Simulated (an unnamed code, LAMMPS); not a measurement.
# Molecular dynamics of glassy 57SiO2-27Al2O3-16BaO (mol %) (149 atoms), part 2 of 2

How do the atoms of glassy 57SiO2-27Al2O3-16BaO (mol %) (149 atoms) move, and what local order do they keep?

unnamed code; Kohn-Sham DFT, PBE, PAW (set soft_2), plane waves.

The cell: 25 Si, 24 Al, 7 Ba and 93 O. The quench rate of 25 K/ps is orders of magnitude faster than experiment. The network of bonds at the start is that of the classical potential that made the cell. Sampling is at Γ alone, for a cell whose shortest periodic width is 13 Å. The levels lack spin–orbit coupling.

So far. Step 3 (Dynamics at 900 K): Over the second half of 84 fs the temperature averages 820 K, rising from about 772 to 874 K (means over the first and last quarter of that half). The conserved energy stays within 0.12 meV/atom, peak to peak. From first frame to last O has the largest mean square displacement, 0.12 Å² at the end; the farthest move is 0.74 Å. The count of bonds goes from 249 in the first frame to 251 in the last, by one set of cutoffs: 5 pairs passed out of them and 7 came within.

## Step 4: Distances and neighbours late in the run

The g(r) is a mean over the second half; what follows it is taken at the last frame.

Density 3.04 g/cm³, 13.94 Å³ an atom.

Mean of 16 frames. g(r), total and by pair (bins of 0.2 Å):

```tsv
r (Å)	total	O-O	O-Si	O-Al	O-Ba	Si-Si	Si-Al
1.50	0.53	0.00	2.46	0.05	0.00	0.00	0.00
1.70	3.49	0.00	10.47	6.40	0.00	0.00	0.00
1.90	0.83	0.00	0.12	4.02	0.00	0.00	0.00
2.10	0.06	0.00	0.00	0.28	0.07	0.00	0.00
2.30	0.06	0.11	0.00	0.03	0.12	0.00	0.00
2.50	0.52	1.15	0.00	0.12	0.86	0.00	0.00
2.70	1.40	3.19	0.02	0.07	1.98	0.00	0.05
2.90	1.19	2.21	0.10	0.31	2.33	0.55	1.00
3.10	1.21	1.40	0.27	0.54	1.94	3.77	3.52
3.30	0.98	0.76	0.68	0.83	1.01	1.36	3.38
3.50	0.82	0.58	0.87	1.11	0.43	0.11	0.72
3.70	0.89	0.56	1.27	1.27	0.90	0.15	0.29
3.90	1.10	0.66	1.64	1.50	0.83	0.51	1.00
4.10	1.21	0.69	1.96	1.50	0.85	0.98	1.19
4.30	1.15	0.70	1.65	1.61	0.91	1.11	0.73
4.50	1.01	0.84	1.18	1.29	0.86	1.05	1.06
4.70	0.90	1.04	0.68	0.81	1.17	0.88	0.81
4.90	0.99	1.28	0.70	0.66	1.31	1.11	1.21
5.10	1.03	1.44	0.64	0.57	1.29	1.24	1.23
5.30	1.01	1.38	0.66	0.69	1.23	1.30	0.88
5.50	1.02	1.16	0.92	0.85	1.17	1.11	0.98
5.70	0.96	0.98	0.88	0.95	0.84	1.36	1.11
5.90	1.00	0.92	1.09	1.08	0.82	1.15	1.11
6.10	0.91	0.76	1.14	0.99	0.80	0.51	0.88
6.30	0.95	0.72	1.25	1.17	0.77	0.59	0.65
```

Bonds by pair of elements; cutoffs follow the first minimum of g(r), held within bounds set by covalent radii, and pairs that aren't listed don't count as bonded:

```tsv
pair A-B	cutoff (Å)	bonds	mean length (Å)	spread (Å)	shortest (Å)	B about A	A about B
O-Si	2.16	100	1.66	0.058	1.53	1.07	4
O-Al	2.33	94	1.79	0.1	1.59	1.01	3.92
O-Ba	3.48	57	2.98	0.276	2.39	0.613	8.14
```

How many atoms have how many bonded neighbours:

```tsv
element	mean	2	3	4	7	8	9
Al	3.92	0	2	22	0	0	0
Ba	8.14	0	0	0	1	4	2
O	2.70	36	49	8	0	0	0
Si	4	0	0	25	0	0	0
```

Bond angles, per cent of each kind in bins of 5°:

```tsv
angle (°)	O-Si-O	O-Al-O	Al-O-Si	Ba-O-Si
65–70	0.0	0.0	0.0	1.8
70–75	0.0	0.0	0.0	1.8
75–80	0.0	0.0	0.0	5.5
80–85	0.0	2.2	0.0	3.6
85–90	0.7	2.9	0.0	7.3
90–95	2.7	5.1	0.0	14.5
95–100	9.3	7.2	0.0	12.7
100–105	13.3	18.8	0.0	9.1
105–110	33.3	17.4	0.0	12.7
110–115	19.3	13.0	3.3	5.5
115–120	12.0	15.9	11.5	9.1
120–125	6.0	8.7	14.8	7.3
125–130	2.0	5.8	6.6	5.5
130–135	0.7	2.2	9.8	0.0
135–140	0.7	0.7	8.2	0.0
140–145	0.0	0.0	9.8	1.8
145–150	0.0	0.0	8.2	1.8
150–155	0.0	0.0	13.1	0.0
155–160	0.0	0.0	11.5	0.0
160–165	0.0	0.0	1.6	0.0
165–170	0.0	0.0	1.6	0.0
```

Bond angles (no mean is given where the spread exceeds 20°):

```tsv
angle	count	mean (°)	spread (°)
O-Si-O	150	109	7.8
O-Al-O	138	110	11.2
Al-O-Si	61	138	14.6
Ba-O-Si	55	103	16.4
```

Oxygen atoms by the number of network formers (Si, P, Ge, B, Al, As, Ga) bound to them:

```tsv
network formers bound to O	O atoms	per cent
0	0	0
1	3	3.2
2	79	84.9
3	11	11.8
```

Network units: each former by its oxygen neighbours and how many of them bridge to another former:

```tsv
former	O neighbours	bridging O	atoms
Si	4	3	3
Si	4	4	22
Al	3	3	2
Al	4	4	22
```

Bond length by coordination (bonds to H left out):

```tsv
element	coordination	atoms	mean bond length (Å)
Al	3	2	1.73
Al	4	22	1.79
Ba	7	1	2.94
Ba	8	4	3.01
Ba	9	2	2.92
O	2	36	1.67
O	3	49	2.09
O	4	8	2.39
```

Rings of the network by King's shortest-path rule, up to 12 atoms, one path for each pair of neighbours; H, halogens, alkali and alkaline-earth atoms are left out, and the last column divides by all other atoms, bonded or not:

```tsv
ring size (atoms)	rings	per network atom
4	1	0.007
6	1	0.007
8	18	0.127
10	29	0.204
12	30	0.211
```

For some of the pairs, g(r) has its first main peak near 2.7 Å (O-O), 1.6 Å (O-Si), 1.8 Å (O-Al), 2.8 Å (O-Ba), 3.1 Å (Si-Si) and 3.2 Å (Si-Al). Counting bonds as in the table, 92 % of Al atoms have 4, 57 % of Ba atoms have 8, 53 % of O atoms have 3 and all Si atoms have 4 bonded neighbours. The O-Si-O angle averages 109° with a spread of 8°. 85 % of the oxygens bridge two formers (Si and Al) and 3 % are non-bridging; 12 % join three. The commonest Si unit has 4 oxygens, 4 of them shared with other formers (22 of 25 atoms). Rings of 12 atoms are the most common (38 % of those counted); sizes run from 4 to 12, where the search stops.

## Step 5: Single point at the last frame

The last frame is solved once more, with the analyses that the dynamics left out.

input.yaml

```yaml
crystal:
  lattice:
    - [12.7591, 0.0, 0.0]
    - [0.0, 12.7591, 0.0]
    - [0.0, 0.0, 12.7591]
  atoms:
    - { symbol: Si, position: [0.40532, 0.17625, 0.43184] }
    - { symbol: Si, position: [0.8117, 0.13089, 0.7409] }
    - { symbol: Si, position: [0.16745, 0.42264, 0.315] }
    - { symbol: Si, position: [0.27016, 0.10354, 0.00349] }
    - { symbol: Si, position: [0.88487, 0.41225, 0.57386] }
    - { symbol: Si, position: [0.44441, 0.51115, 0.0219] }
    - { symbol: Si, position: [0.65857, 0.58614, 0.67157] }
    - { symbol: Si, position: [0.02661, 0.57162, 0.18799] }
    - { symbol: Si, position: [0.77379, 0.55927, 0.22497] }
    - { symbol: Si, position: [0.8629, 0.73218, 0.72589] }
    - { symbol: Si, position: [0.08417, 0.29035, 0.5171] }
    - { symbol: Si, position: [0.90057, 0.82314, 0.41049] }
    - { symbol: Si, position: [0.39449, 0.74054, 0.95522] }
    - { symbol: Si, position: [0.04499, 0.46907, 0.96492] }
    - { symbol: Si, position: [0.66552, 0.9662, 0.84744] }
    - { symbol: Si, position: [0.62095, 0.07856, 0.44259] }
    - { symbol: Si, position: [0.64359, 0.55296, 0.42496] }
    - { symbol: Si, position: [0.29389, 0.09822, 0.23262] }
    - { symbol: Si, position: [0.48334, 0.24413, 0.71468] }
    - { symbol: Si, position: [0.8982, 0.2037, 0.0892] }
    - { symbol: Si, position: [0.01401, 0.16956, 0.8751] }
    - { symbol: Si, position: [0.06342, 0.60744, 0.77459] }
    - { symbol: Si, position: [0.11347, 0.99617, 0.73902] }
    - { symbol: Si, position: [0.26534, 0.90513, 0.36234] }
    - { symbol: Si, position: [0.72712, 0.3655, 0.05594] }
    - { symbol: Al, position: [0.27438, 0.36556, 0.92236] }
    - { symbol: Al, position: [0.17644, 0.8085, 0.88106] }
    - { symbol: Al, position: [0.26963, 0.48376, 0.69678] }
    - { symbol: Al, position: [0.0283, 0.61603, 0.51146] }
    - { symbol: Al, position: [0.45917, 0.39893, 0.52447] }
    - { symbol: Al, position: [0.80191, 0.98157, 0.05518] }
    - { symbol: Al, position: [0.92978, 0.82737, 0.96119] }
    [... 111 atom lines left out ...]
    - { symbol: O, position: [0.96976, 0.6622, 0.69794] }
    - { symbol: O, position: [0.81994, 0.82744, 0.63982] }
    - { symbol: O, position: [0.14108, 0.07105, 0.01144] }
    - { symbol: O, position: [0.09494, 0.51079, 0.27412] }
    - { symbol: O, position: [0.37375, 0.86109, 0.41981] }
    - { symbol: O, position: [0.54021, 0.97681, 0.89024] }
kpoints:
  mp_grid: { grid: [1, 1, 1] }
hamiltonian:
  xc: pbe
scf:
  occupations: { method: fixed }
output:
  forces: true
  stress: true
  populations: true
  dos:
    method: { smearing: { sigma: 0.08 } }
    de: 0.1
    projected: { site_lists: { Al: [Al], Ba: [Ba], O: [O], Si: [Si] } }
  eigenvalues: true
  write_density: true
  write_potential: true
  volumetric_format: npy
```

Started as:

```console
dft run input.yaml --threads 4 --pin off --max-ram 8192MiB --backend cpu --events-out ev --progress --plain --runs-dir out
```

Numbers of over 12 decimals in the logs are rounded to 6 here.

Log:

```text
[...]
Crystal: 149 atoms, lattice volume = 2077.113 Å³
Basis set: ecut = 420 eV, 40651 PW (Γ), exchange–correlation on 180×180×180 points (8 copies of the dense FFT grid, shifted against one another)
Bands: 549, of which v1, the nominal top of the filled ones, is band 400 counted from 1 (399 counted from 0)
Symmetry: 1 space group operations
[...]
k-points: 1
[...]
SCF iter   1: F=—  HF=-123389.090251 eV  |F-HF|=—  |Δ(HF+E_count)|=         —  Δρ=2.12e-3  dr2=1.61e-1  ethr=1.77e-3  ⟨swp⟩=5.0  Hψ=2123  notcnv=0  defer=147
[...]
SCF iter   9: F=-123389.087672 eV  HF=-123389.087672 eV  |F-HF|=4.14e-8  |Δ(HF+E_count)|=   1.79e-7  Δρ=1.87e-6  dr2=7.77e-8  ethr=1.25e-11  ⟨swp⟩=27.0  Hψ=6178  notcnv=0
SCF 1 converged in 9 iterations: F = -123389.087672 eV  dr2 = 7.77e-8
[...]
SCF converged after 9 iterations
Free energy (F): -123389.087672 eV
[...]
Internal energy: -123389.087672 eV  (E = F + TS)
E sigma→0 (E₀):  -123389.087672 eV
Fermi energy:    4.566025 eV
[...]
--- Forces (eV/Å), atoms counted from 1 ---
  atom   1  Si    -2.59383472     0.95057000     1.43207410
  atom   2  Si    -0.31769675     3.20312626     0.83152639
  atom   3  Si     3.42483270    -1.07171681     0.61032484
  atom   4  Si    -1.30455355    -0.27507857    -0.73069108
  atom   5  Si    -1.56436065    -0.50820293     0.61987318
  atom   6  Si     1.58666102    -0.97198875     1.12038536
  atom   7  Si     2.50747828     0.74493772    -2.12299946
  atom   8  Si    -1.33089599     2.55547456    -0.55267880
  atom   9  Si     0.71757907     1.63157881    -1.61400249
  atom  10  Si    -1.05849714     0.04433243     1.17139170
  atom  11  Si    -2.79188325     0.35333709    -3.23717856
  atom  12  Si    -0.36762987    -2.61954050    -0.59833132
  atom  13  Si     0.55096655     0.77369051    -0.61977873
  atom  14  Si    -1.00566206    -0.79176792    -2.25317403
[...]
atom 148  O     -1.90900590     1.29918863    -0.84823635
  atom 149  O      1.38958065     0.09066726     0.48343393
  max |Σ_I F_I| component: 8.73e-5 eV/Å
--- Stress (GPa, compression-positive) ---
       -2.717046      -1.410296       0.035246
       -1.410292       2.060295      -0.451375
        0.035250      -0.451375      -1.450130
  P = ⅓ Tr σ = -0.7023 GPa (-7.023 kbar)
--- Band table (eV) ---
[...]
--- Löwdin populations: 149 sites ---
  site symbol       q [e]
     0     Si      2.2744
     1     Si      2.2503
     2     Si      2.2595
[...]
148      O      6.8981
  spilling = 0.011779 (of n_electrons = 800.000000)
```

The job ended after 51 s (4 threads of Arm Neoverse V2, shared host; peak memory 3.2 GiB; 3.3 min of CPU time).

Read from the output:

| Quantity | Value |
| --- | --- |
| free energy | -123389.0877 eV |
| free energy per atom | -828.1147 eV/atom |
| SCF cycles | 9 |
| pressure | -0.7023 GPa |
| r.m.s. force component | 1.229 eV/Å |
| longest force | 5.054 eV/Å |
| Fermi energy | 4.566 eV |
| gap (highest filled to lowest empty level) | 2.867 eV |
| spilling of the projection | 0.01178 |

Neighbours are counted within 2.16 Å (O-Si), 2.33 Å (O-Al), 3.48 Å (O-Ba), the cutoffs taken from the dynamics.

Length of the force by element and coordination:

```tsv
element	coordination	atoms	mean length of the force (eV/Å)	spread	least	most
Al	all	24	1.91	1.13	0.446	4.94
Al	3	2	1.50	0.176	1.33	1.68
Al	4	22	1.95	1.17	0.446	4.94
Ba	all	7	0.8	0.243	0.487	1.11
Ba	7	1	0.561	0	0.561	0.561
Ba	8	4	0.804	0.265	0.487	1.11
Ba	9	2	0.911	0.164	0.747	1.07
O	all	93	1.77	0.900	0.431	5.05
O	2	36	1.58	0.879	0.463	3.55
O	3	49	1.89	0.930	0.431	5.05
O	4	8	1.88	0.634	1.10	2.84
Si	all	25	2.56	0.950	1.13	4.54
```

Löwdin charges by element and coordination (they lack the spilled electrons, 0.063 e an atom on average):

```tsv
element	coordination	atoms	mean charge (e)	spread	least	most
Al	all	24	1.33	0.0488	1.21	1.44
Al	3	2	1.37	0.0655	1.31	1.44
Al	4	22	1.32	0.0447	1.21	1.39
Ba	all	7	1.91	0.0229	1.88	1.95
Ba	7	1	1.88	0	1.88	1.88
Ba	8	4	1.92	0.0189	1.90	1.95
Ba	9	2	1.91	0.0186	1.89	1.93
O	all	93	-0.842	0.056	-1.04	-0.748
O	2	36	-0.809	0.0374	-0.919	-0.755
O	3	49	-0.859	0.0566	-1.04	-0.748
O	4	8	-0.88	0.0481	-0.991	-0.825
Si	all	25	1.70	0.0462	1.61	1.77
```

States in the cell by windows of 1 eV, zero at the Fermi level; the larger projections on atomic orbitals stand beside the total:

```tsv
from (eV)	to (eV)	total	O p	Si p	O s	Ba p
-18	-17	62.1	0.5	5.5	49.6	0.1
-17	-16	15.1	0.1	0.4	12.2	0.1
-16	-15	2.0	0.0	0.2	1.6	0.0
-15	-13	0.0	0.0	0.0	0.0	0.0
-13	-12	12.0	0.2	0.1	0.1	11.6
-12	-11	12.0	0.4	0.1	0.1	11.3
-11	-10	18.0	0.9	0.1	0.2	16.5
-10	-9	9.9	6.6	0.4	0.5	0.1
-9	-8	16.7	11.3	0.8	0.9	0.1
-8	-7	20.8	14.7	1.3	0.9	0.1
-7	-6	46.9	35.4	5.0	0.9	0.1
-6	-5	58.9	45.8	5.9	1.2	0.2
-5	-4	67.8	55.5	4.2	1.9	0.2
-4	-3	98.9	87.2	2.8	1.9	0.3
-3	-2	108.8	100.8	1.7	1.2	0.4
-2	-1	99.8	94.7	0.9	0.7	0.3
-1	0	27.9	26.6	0.2	0.2	0.1
0	1	1.6	1.5	0.0	0.0	0.0
1	2	0.0	0.0	0.0	0.0	0.0
2	3	1.9	0.1	0.0	0.5	0.0
3	4	3.9	0.5	0.3	0.6	0.0
4	5	24.7	2.2	1.8	2.3	0.0
```

The curve was stored every 0.10 eV, coarse against its broadening of 0.08 eV, so these counts are rough.

With fixed occupations the program's Fermi level is the highest filled level; weight inside the gap is the broadening of levels at its edges.

Between -26 and -18 eV lie 113 more states.

The levels nearest the highest filled one (over half full), pooled over k-points and spins:

```tsv
level less the highest filled one (eV)	occupation
-0.731	2
-0.714	2
-0.678	2
-0.631	2
-0.387	2
0	2
2.87	0
3.83	0
3.88	0
4.13	0
4.17	0
4.24	0
```

Electrostatic potential energy in the bc plane at fractional x = 0.180, with atoms of Si and Al and Ba and O within 0.2 Å of it. With pseudopotentials it is smooth inside the atoms' cores, unlike the true potential.

Values in eV, 13 rows by 16 columns, each cell a mean:
```
  7   2   8  10  10   6 -22  -5  10  10  10   7  -1  -2   6   8
 10  10  10   7   9   8   8   9  10   9  10   4  -8  -7  -2   5
  3   8   8  -3   2   8  10  10   9   8   8  -7  -2   0 -18 -20
 -6   0   4 -10  -9   5   9   5  -5   7   9   7   6   6   6  -3
-14 -26   6   2 -17  -2   9   6   4   9   8  -3 -22 -15   3   6
 -1  -7  -2   7  -6   1   9   9  10   5   5 -12 -33 -27   2   8
 -9  -5  -5   7   5   7   9   9   8 -27 -10   4  -6  -2   4 -18
  3   4   7  10   9   8   4   5   8   6   9  10   9   7   3 -14
 10   9  10  10   9   2 -28 -23   6  10  11  11  -4  -7   3   6
 10 -19 -16   3   0 -21 -19 -11   7  11  11  11  -6  -7   8  10
 11   3   0  -3  -2 -14   6   9  10  10  11  11   7   6  10  11
 10   9   8   6   8  10  11  11  10  10  11  11  10   9   9   9
  1 -12   6   9  10  10   2   7  11  10  11  11  10   9   7   6
```
Columns run along b (12.8 Å; values clipped at the 3rd and 97th percentile), rows up along c (12.8 Å). Atoms in or near the plane, at fractional coordinates: Si at (0.42, 0.32), Al at (0.81, 0.88), Al at (0.09, 0.52), Ba at (0.79, 0.59), O at (0.07, 0.65), O at (0.11, 0.25), O at (0.97, 0.46), O at (0.60, 0.49), O at (0.33, 0.23).

Valence density in the bc plane at fractional x = 0.180, with atoms of Si and Al and Ba and O within 0.2 Å of it. It is the smooth field of the valence electrons, not physical close to the nuclei.

Values in e/Å³, 13 rows by 16 columns, each cell a mean:
```
0.3 0.7 0.2 0.1 0.0 0.3 3.1 1.5 0.1 0.0 0.0 0.0 0.1 0.1 0.1 0.1
0.1 0.0 0.1 0.5 0.2 0.1 0.2 0.1 0.0 0.0 0.1 0.3 0.2 0.1 0.6 0.5
0.2 0.1 0.2 0.8 0.3 0.2 0.2 0.1 0.1 0.1 0.3 1.5 0.6 0.2 2.6 2.8
0.7 0.8 0.2 0.1 0.2 0.2 0.1 0.3 1.3 0.3 0.1 0.3 0.2 0.1 0.3 0.5
2.2 3.8 0.3 0.3 2.2 1.1 0.1 0.2 0.5 0.2 0.0 0.4 0.9 0.8 0.1 0.1
0.3 0.4 0.1 0.2 1.5 0.8 0.1 0.0 0.1 0.6 0.4 0.7 1.0 1.1 0.2 0.1
0.9 0.1 0.2 0.1 0.1 0.1 0.1 0.0 0.3 4.0 2.0 0.2 0.4 0.3 0.5 2.9
0.6 0.1 0.1 0.0 0.0 0.2 0.3 0.1 0.1 0.5 0.3 0.0 0.1 0.1 0.5 2.4
0.1 0.2 0.2 0.0 0.1 0.2 0.3 0.3 0.2 0.0 0.0 0.1 1.6 1.6 0.2 0.1
0.2 3.0 2.6 0.2 0.7 3.2 0.9 0.2 0.2 0.0 0.0 0.1 1.5 1.6 0.2 0.0
0.1 0.8 0.7 0.2 0.7 2.7 0.5 0.1 0.0 0.0 0.0 0.1 0.1 0.1 0.1 0.1
0.1 0.1 0.1 0.0 0.0 0.1 0.0 0.0 0.0 0.0 0.0 0.0 0.0 0.0 0.1 0.1
0.8 1.8 0.3 0.0 0.0 0.1 0.9 0.5 0.0 0.0 0.0 0.0 0.0 0.0 0.0 0.1
```
Columns run along b (12.8 Å), rows up along c (12.8 Å). Atoms in or near the plane, at fractional coordinates: Si at (0.42, 0.32), Al at (0.81, 0.88), Al at (0.09, 0.52), Ba at (0.79, 0.59), O at (0.07, 0.65), O at (0.11, 0.25), O at (0.97, 0.46), O at (0.60, 0.49), O at (0.33, 0.23).

Mean Löwdin charges: Al +1.33, Ba +1.91, O -0.84, Si +1.70 e (they miss 1.2 % of the electrons, so they add up to more than the cell's charge).

The surroundings of O140, which bears the longest force, nearest first, numbered as they follow in the input and with coordinates relative to it.

```tsv
atom	x	y	z	distance (Å)	bonds	Löwdin charge (e)	Fx	Fy	Fz (eV/Å)
O140	0.00	0.00	0.00	0.00	3	-0.89	3.70	-2.59	-2.26
Al35	0.13	1.39	0.94	1.69	4	1.39	-1.15	2.73	0.52
Al32	-1.69	-0.23	-0.05	1.71	4	1.38	-0.60	-0.20	0.28
Al27	1.46	-0.47	-1.07	1.87	4	1.34	-0.53	1.87	1.56
O59	-1.71	1.36	0.76	2.31	3	-0.88	0.05	0.61	-0.95
O121	0.21	1.10	2.58	2.81	2	-0.91	0.23	2.24	-0.28
O119	-2.23	-0.74	-1.59	2.84	3	-0.83	-1.22	-0.74	-2.12
O73	1.74	1.08	-1.99	2.86	4	-0.86	0.02	-0.84	-0.71
O69	0.93	-1.62	-2.16	2.86	3	-0.88	-0.61	-2.28	-1.39
O107	2.83	-0.58	0.02	2.89	2	-0.82	-0.74	-0.55	-1.03
O113	-2.66	-1.03	1.11	3.07	3	-0.94	-0.49	-0.89	-0.32
O146	1.01	2.88	0.60	3.10	2	-0.78	3.40	-0.13	-0.21
O135	-0.41	2.57	-1.72	3.12	2	-0.77	-0.15	-0.31	-1.00
```

The column of bonds counts only the pairs O-Si within 2.16 Å, O-Al within 2.33 Å, O-Ba within 3.48 Å; other neighbours, such as metal atoms beside each other in a compound, aren't counted, and periodic images can show an atom twice.

## Step 6: Outcome

| Property | Result |
| --- | --- |
| mean temperature, second half | 820.1 K |
| temperature swing, second half | 37.39 K |
| mean pressure, second half | -0.574 GPa |
| slope of the conserved energy against time, by least squares | 0.2841 meV/atom/ps |
| free energy per atom | -828.1147 eV/atom |
| pressure | -0.7023 GPa |
| r.m.s. force component | 1.229 eV/Å |
| gap (highest filled to lowest empty level) | 2.867 eV |
| wall time of the 2 DFT runs | 27 min |

Over the second half of 84 fs the temperature averages 820 K, rising from about 772 to 874 K (means over the first and last quarter of that half). The conserved energy stays within 0.12 meV/atom, peak to peak. The count of bonds goes from 249 in the first frame to 251 in the last, by one set of cutoffs: 5 pairs passed out of them and 7 came within. The run spans 0.08 ps, too short for its means to be equilibrium values. Counting bonds as in the table, 92 % of Al atoms have 4, 57 % of Ba atoms have 8, 53 % of O atoms have 3 and all Si atoms have 4 bonded neighbours. 85 % of the oxygens bridge two formers (Si and Al) and 3 % are non-bridging; 12 % join three. Filled and empty levels are parted by 2.87 eV (at Γ alone); a semilocal functional tends to put such gaps too low. In a disordered cell it changes from sample to sample, and tail or defect levels can set it.

**Limits.** The network of bonds at the start is that of the classical potential that made the cell; in DFT 5 of its 249 bonded pairs passed out of the cutoffs and 7 came within them. The stress is far from hydrostatic: its diagonal is -2.7, 2.1, -1.5 GPa, compression counted positive. The pressure of a single frame lacks the kinetic term, about 0.81 GPa here.

[Logs are printed without paths, hosts, clocks, repeated set-up lines and the standing remarks that a program may print on its own settings, such as how far it seeks lower states.]

[Hosts, paths, dates, database ids (printed as entryN), source tags and the programs' standing remarks are cut or masked in the printed files.]
